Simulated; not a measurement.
# LaH3 (model cell, started as ReO3 type): following an unstable mode, part 3 of 3

Which phase does LaH3 (model cell, started as ReO3 type) fall into along its unstable mode, and how much energy does it gain?

DFT PBE, scalar-relativistic, plane waves, PAW.

So far. Step 5 (Energy along the mode, all amplitudes (two of the runs …): The lowest of the steps tried is at 0.32 Å, 3.86 meV/atom below the parent; the bottom of the well need not coincide with a step. Step 7 (The new phase in its own primitive cell): The largest force component left is 0.34 meV/Å and the pressure is 0.001 GPa, within the tolerances set. The cell now holds 16.09 Å³/atom. The relaxed cell has a, b, c = 4.373, 7.208, 4.083 Å (conventional setting).

The structure was built from a prototype and need not be the compound's stable phase.

### 8. Modes of the new phase, k-mesh 6×8×8

A relaxed structure may still be a saddle point, so its zone-centre modes are computed. The response to a homogeneous field gives the Born charges and the dielectric tensor, and its change with displacement the Raman tensors.

input.yaml reads:

```yaml
crystal:
  lattice:
    - [4.3727598411, 0.0, 0.0]
    - [0.0, 3.6040780993, 2.0413730829]
    - [0.0, -3.6040780993, 2.0413730829]
  atoms:
    - { symbol: La, position: [0.0, 0.0748588461, 0.0748588461] }
    - { symbol: H, position: [0.5, 0.2766443264, 0.2766443264] }
    - { symbol: H, position: [0.0, 0.4061170759, 0.7423797516] }
    - { symbol: H, position: [0.0, 0.7423797516, 0.4061170759] }
kpoints:
  mp_grid: { grid: [6, 8, 8] }
hamiltonian:
  xc: pbe
scf:
  occupations: { method: fixed }
output:
  eigenvalues: true
phonons:
  method: dfpt
  dielectric: true
  rigid_motions: translations
  raman: true
```

Run with:

```sh
> dft run input.yaml --threads 4 --pin off --max-ram 7168MiB --backend cpu --events-out ev --progress --plain --runs-dir out
```

Numbers of over 12 decimals in the logs are rounded to 6 here.

The log of the run:

```text
[...]
Crystal: 4 atoms, lattice volume = 64.343 Å³
Basis set: ecut = 420 eV, 1225 PW (Γ), exchange–correlation on 60×60×60 points (8 copies of the dense FFT grid, shifted against one another)
Bands: 11, of which v1, the nominal top of the filled ones, is band 7 counted from 1 (6 counted from 0)
Symmetry: 4 space group operations
k-points: 196 of 384 (irreducible under 1 space group operation, time reversal used)
[...]
SCF iter   1: F=—  HF=-6299.119626 eV  |F-HF|=—  |Δ(HF+E_count)|=         —  Δρ=4.42e-3  dr2=1.14e-2  ethr=1.77e-3  ⟨swp⟩=3.1  Hψ=10124  notcnv=0  defer=216
[...]
SCF iter   8: F=-6299.120274 eV  HF=-6299.120274 eV  |F-HF|=1.27e-11  |Δ(HF+E_count)|=  7.51e-10  Δρ=8.94e-8  dr2=5.27e-12  ethr=1.00e-12  ⟨swp⟩=8.3  Hψ=13871  notcnv=0
SCF 1 converged in 8 iterations: F = -6299.120274 eV  dr2 = 5.27e-12
[...]
NSCF: frozen V_eff on 2 k-points
DFPT response loops at Γ: preconditioner auto → none (the input reference at scf.mixing.eps_inf says where Resta's filter doesn't serve); β = 0.50; Broyden in place of MSR1
── the response to a field inside a basis, on 10×12×12 k-points: an SCF that follows is theirs, and a resumed run solves both again ──
Bands: 8, of which v1, the nominal top of the filled ones, is band 7 counted from 1 (6 counted from 0)
k-points: 210
[...]
Eigensolver: Dense (210 Hₖ)
SCF iter   1: F=—  HF=-6299.120284 eV  |F-HF|=—  |Δ(HF+E_count)|=         —  Δρ=2.43e-4  dr2=7.27e-6  ethr=1.00e-1
[...]
SCF iter   5: F=-6299.120295 eV  HF=-6299.120295 eV  |F-HF|=4.73e-11  |Δ(HF+E_count)|=  5.91e-10  Δρ=3.70e-7  dr2=6.29e-11  ethr=2.33e-11
SCF 1 converged in 5 iterations: F = -6299.120295 eV  dr2 = 6.29e-11
[...]
WARN: field response: ε∞ stands inside a basis, on 10×12×12 points; the force constants stand on the 6×8×8 k-mesh, whose period is 13.91 times the interband length at k = (0.0000, 0.0000, 0.0000), direct gap 2.520 eV, under 14: take them and everything formed from them as unconverged, and compare with a denser kpoints.mp_grid
SCF converged after 8 iterations
Free energy (F): -6299.120274 eV
[...]
Internal energy: -6299.120274 eV  (E = F + TS)
E sigma→0 (E₀):  -6299.120274 eV
Fermi energy:    4.443417 eV
[...]
--- Band table (eV; the first three rows and the last of 196) ---
  k-point 0: bands = [... 3 lower, -10.5484, -0.1960, 1.8804, 4.3752, 6.8949, 7.0893, 7.3986, 7.4714]
  k-point 1: bands = [... 3 lower, -10.6012, 0.1120, 1.9627, 3.7992, 7.0910, 7.3890, 7.3931, 7.4536]
  k-point 2: bands = [... 3 lower, -10.6504, 0.8531, 2.1375, 3.0549, 7.3161, 7.3673, 7.3727, 7.5172]
  k-point 195: bands = [... 3 lower, -10.6318, 1.8069, 3.3872, 3.5193, 5.3263, 7.2984, 7.4624, 7.6152]
--- Phonons (Γ-DFPT): 9 representative perturbations + reference, on 196 of 384 k-points (Σ response iterations 27) ---
  k mesh reduced under 1 symmetry operation, with k and −k counted as one. Each operation leaves every solved perturbation unchanged. A smaller set is not considered because the run solves the response to a homogeneous field
  ASR residual: 4.393e-5 → 0.000e0 eV/Å²; symmetrization residual: 2.047e-7 eV/Å²
  ASR residual per site (eV/Å²): 2.53e-5 4.39e-5 1.44e-5 1.44e-5
[...]
ε∞ (high-frequency dielectric tensor):
        4.372038     0.000000     0.000000
        0.000000     5.274978     0.000000
        0.000000     0.000000     5.249462
  ε⁰ (static dielectric tensor: ions relaxed, cell fixed):
       10.045301    -0.000000    -0.000000
       -0.000000   636.169496     0.000000
       -0.000000     0.000000    10.605669
  ε⁰ − ε∞ (ionic part):
        5.673263    -0.000000    -0.000000
       -0.000000   630.894518     0.000000
       -0.000000     0.000000     5.356206
  softest optical mode at Γ: 25.34 cm⁻¹; the repairs (sum rule, projections) moved no ω² at Γ by more than (3.54 cm⁻¹)²
  Born effective charges Z* (e; rows j = field, columns β = displacement):
    site 0:
         2.77999    0.00000    0.00000
         0.00000    3.67916    0.00000
        -0.00000    0.00000    3.49668
    site 1:
        -1.68257    0.00000    0.00000
         0.00000   -0.72638    0.00000
        -0.00000    0.00000   -0.64109
    site 2:
        -0.54871    0.00000   -0.00000
         0.00000   -1.47639   -0.00392
         0.00000    0.00192   -1.42780
    site 3:
        -0.54871    0.00000   -0.00000
         0.00000   -1.47639    0.00392
        -0.00000   -0.00192   -1.42780
  Z* charge neutrality: 8.810e-4 e pre-enforcement
  solved inside a basis spanned on kpoints, on 10×12×12 k-points transformed towards the longest dipole: ε∞ is read to err by 1.7e-2, Z* by 2.1e-2 e (field_mesh: kpoints solves on kpoints); Z* is corrected for what the basis lacks
  Raman tensors (in the event stream and the table raman_tensors.tsv): an entry may err by 7.9e-3 Å², one of the second-order susceptibility by 6.2e-2 pm/V (basis, points and sum rule); their sum over the sites missed zero by 1.810e-4 Å² ahead of its enforcement
  optical modes at Γ without the LO–TO term, one row a degenerate level:
      ω (cm⁻¹)  modes    IR ((D/Å)²/amu)  static Raman (Å⁴/amu)  depolarisation
         25.34      1            12.1217                41.0178           0.750
        299.66      1             0.0000                 1.4372           0.750
        386.37      1            17.5763                10.9206           0.750
        605.25      1             8.5966               416.4263           0.052
        796.57      1           101.9425                 0.1744           0.750
        834.28      1            96.1004                 3.9260           0.506
       1079.90      1            62.2852               174.7078           0.750
       1118.45      1             0.0582               242.2985           0.734
       1144.83      1             0.0390               237.6853           0.750
  optical modes at Γ + LO–TO along q̂ = [1.0000, 0.0000, 0.0000]:
      ω (cm⁻¹)  modes    IR ((D/Å)²/amu)  static Raman (Å⁴/amu)  depolarisation
         25.34      1            12.1217                41.0178           0.750
        299.66      1             0.0000                 1.4372           0.750
        487.46      1             7.4833                 0.3486           0.750
        605.25      1             8.5966               416.4263           0.052
        796.57      1           101.9425                 0.1744           0.750
        834.28      1            96.1004                 3.9260           0.506
       1118.45      1             0.0582               242.2985           0.734
       1144.83      1             0.0390               237.6853           0.750
       1297.44      1            72.3782                78.9773           0.750
  optical modes at Γ + LO–TO along q̂ = [0.0000, 1.0000, 0.0000]:
      ω (cm⁻¹)  modes    IR ((D/Å)²/amu)  static Raman (Å⁴/amu)  depolarisation
        193.36      1             2.7337                18.4786           0.750
        299.66      1             0.0000                 1.4372           0.750
        386.37      1            17.5763                10.9206           0.750
        605.25      1             8.5966               416.4263           0.052
        834.28      1            96.1004                 3.9260           0.506
       1079.90      1            62.2852               174.7078           0.750
       1118.45      1             0.0582               242.2985           0.734
       1139.95      1            45.8619               340.3555           0.750
       1151.50      1            65.5075                 3.7703           0.750
  optical modes at Γ + LO–TO along q̂ = [0.0000, 0.0000, 1.0000]:
      ω (cm⁻¹)  modes    IR ((D/Å)²/amu)  static Raman (Å⁴/amu)  depolarisation
         25.34      1            12.1217                41.0178           0.750
        299.66      1             0.0000                 1.4372           0.750
        386.37      1            17.5763                10.9206           0.750
        620.26      1             0.9508               344.7400           0.036
        796.57      1           101.9425                 0.1744           0.750
       1079.90      1            62.2852               174.7078           0.750
       1117.43      1             2.2174               230.3000           0.750
       1144.83      1             0.0390               237.6853           0.750
       1158.19      1           101.5870               201.8727           0.264
```

It took 2.1 min on 4 threads of Arm Neoverse V2, shared host; peak memory 1.4 GiB.

Numbers from this step:

```yaml
sum_rule_residual_before_enforcement: 4.39e-5 eV/Å²
miss_of_the_charge_sum_rule: 8.81e-4 e
estimated_error_of_the_dielectric_tensor: 0.01687
estimated_error_of_the_born_charges: 0.02100 e
point_group: mm2
highest_optical_mode_at_the_zone_centre_no_lo_to_term: 1145 cm⁻¹
lowest_optical_zone_centre_mode: 25.34 cm⁻¹
mean_high_frequency_dielectric_constant: 4.965
largest_born_charge_third_of_the_trace: 3.319 e
mean_static_dielectric_constant: 218.9
top_of_the_zone_centre_spectrum_with_the_field: 1297 cm⁻¹
```

Without the LO-TO term. Patterns of degenerate modes are one choice out of their space. Modes at Γ, with each element's share of the kinetic energy:

```csv
mode,frequency (cm⁻¹),symmetry,La %,H %
1,0.0,acoustic,98,2
2,0.0,acoustic,98,2
3,0.0,acoustic,98,2
4,25.3,B2,1,99
5,299.7,A2,0,100
6,386.4,B1,2,98
7,605.2,A1,1,99
8,796.6,B2,1,99
9,834.3,A1,1,99
10,1079.9,B1,1,99
11,1118.5,A1,0,100
12,1144.8,B2,0,100
```

Displacements in mode 4 (25.3 cm⁻¹), the largest set to 1:
```
La1  0.00 -0.01  0.00
H2   0.00  1.00  0.00
H3   0.00 -0.01  0.00
H4   0.00 -0.01  0.00
```

Displacements in mode 12 (1144.8 cm⁻¹), the largest set to 1:
```
La1  0.00  0.00  0.00
H2   0.00  0.00  0.00
H3   0.00  0.02  1.00
H4   0.00  0.02 -1.00
```

Optical modes at the zone centre, without and with the macroscopic field of the longitudinal modes; each column is sorted by frequency, so a row need not hold one and the same mode. Modes with and without the field, by row:

```
rank among optical modes  no field (cm⁻¹)  q along (1, 0, 0) (cm⁻¹)  q along (0, 1, 0) (cm⁻¹)  q along (0, 0, 1) (cm⁻¹)
                       1             25.3                      25.3                     193.4                      25.3
                       2            299.7                     299.7                     299.7                     299.7
                       3            386.4                     487.5                     386.4                     386.4
                       4            605.2                     605.2                     605.2                     620.3
                       5            796.6                     796.6                     834.3                     796.6
                       6            834.3                     834.3                      1080                      1080
                       7             1080                      1118                      1118                      1117
                       8             1118                      1145                      1140                      1145
                       9             1145                      1297                      1152                      1158
```

Born charge (rows field, columns displacement) (e), principal values of the symmetric part by kind of site:

```
atom  atoms with these values    low  middle   high   mean
 La1                        1   2.78    3.50   3.68   3.32
  H2                        1  -1.68   -0.73  -0.64  -1.02
  H3                        2  -1.48   -1.43  -0.55  -1.15
```

In full for H3:

```
-0.55  0.00  0.00
 0.00 -1.48  0.00
 0.00  0.00 -1.43
```

High-frequency dielectric tensor:

```
4.37 0.00 0.00
0.00 5.28 0.00
0.00 0.00 5.25
```

Static dielectric tensor (ions relaxed, fixed cell):

```
 10.0   0.0   0.0
  0.0 636.2   0.0
  0.0   0.0  10.6
```

Transverse modes. Lines of the infrared spectrum (strongest = 100):

```
position (cm⁻¹)  label  relative intensity
             25     B2                  12
            300     A2                 0.0
            386     B1                  17
            605     A1                 8.4
            797     B2                 100
            834     A1                  94
           1080     B1                  61
           1118     A1                 0.1
           1145     B2                 0.0
```

Activity x (w_L - w)^4 (n + 1)/w, 532 nm, 300 K; the tensors are static ones, while 532 nm light lies above the computed direct gap, where resonance would change the heights; modes without the macroscopic field alone. Lines of the Raman spectrum (strongest = 100):

```csv
position (cm⁻¹),label,relative intensity
25,B2,100
300,A2,0.0
386,B1,0.2
605,A1,4.5
797,B2,0.0
834,A1,0.0
1080,B1,0.9
1118,A1,1.2
1145,B2,1.1
```

Before it was imposed, the acoustic sum rule was missed by 4.4e-5 eV/Å² and the charge sum rule by 8.8e-4 e. Small misses are needed for a sound result but don't prove that mesh and cutoff are converged. The lowest optical mode is real, 25.3 cm⁻¹.

The log warns of the k mesh: “the force constants stand on the 6×8×8 k-mesh, whose period is 13.91 times the interband length at k = (0.0000, 0.0000, 0.0000), direct gap 2.520 eV, under 14: take them and everything formed from them as unconverged”.

### 9. What came out

| Property | Result |
| --- | --- |
| unstable mode of the parent | q = (0, 0, 0), 254i cm⁻¹ |
| depth at the lowest point sampled | 3.86 meV/atom |
| largest atomic shift at that point | 0.32 Å |
| space group reached (within 0.01 Å) | Amm2 |
| energy gained over the parent (first relaxation, on the mesh of the frozen mode) | 224 meV/atom |
| volume per atom, phase reached | 16.1 Å³ |
| gap on the k-mesh, phase reached | 0.883 eV |
| lowest optical zone-centre mode, phase reached | 25.3 cm⁻¹ |
| highest optical mode at the zone centre (no LO-TO term), phase reached | 1145 cm⁻¹ |

What this shows: Along this mode the structure falls into Amm2, 224 meV/atom below the parent. At the parent's cell the well is 3.86 meV/atom deep on the steps tried, with its lowest point at a shift of 0.32 Å. Relaxing atoms and cell changes the gain by +220.50 meV/atom against the lowest step (energies at zero smearing). Most of the total comes from this relaxation. The new phase has no imaginary mode at the zone centre of its cell; other wavevectors were not checked. Of the 6 patterns followed to their end from this parent, this one ends 12.2 meV/atom above the lowest, Cmcm. Each path keeps the symmetry of its pattern, so a lower phase may lie along a pattern not tried. With the field response the log warns that the k mesh is coarse for the force constants too, so the frequencies may not be converged. Spin-orbit coupling is left out, which can matter for the heavy elements here. The starting cell was built on a prototype and not taken from a measurement, so the phase need not exist.

[Logs are printed without paths, hosts, clocks, repeated set-up lines and the standing remarks that a program may print on its own settings, such as how far it seeks lower states.]

[Hosts, paths, dates, database ids (printed as entryN), source tags and the programs' standing remarks are cut or masked in the printed files.]
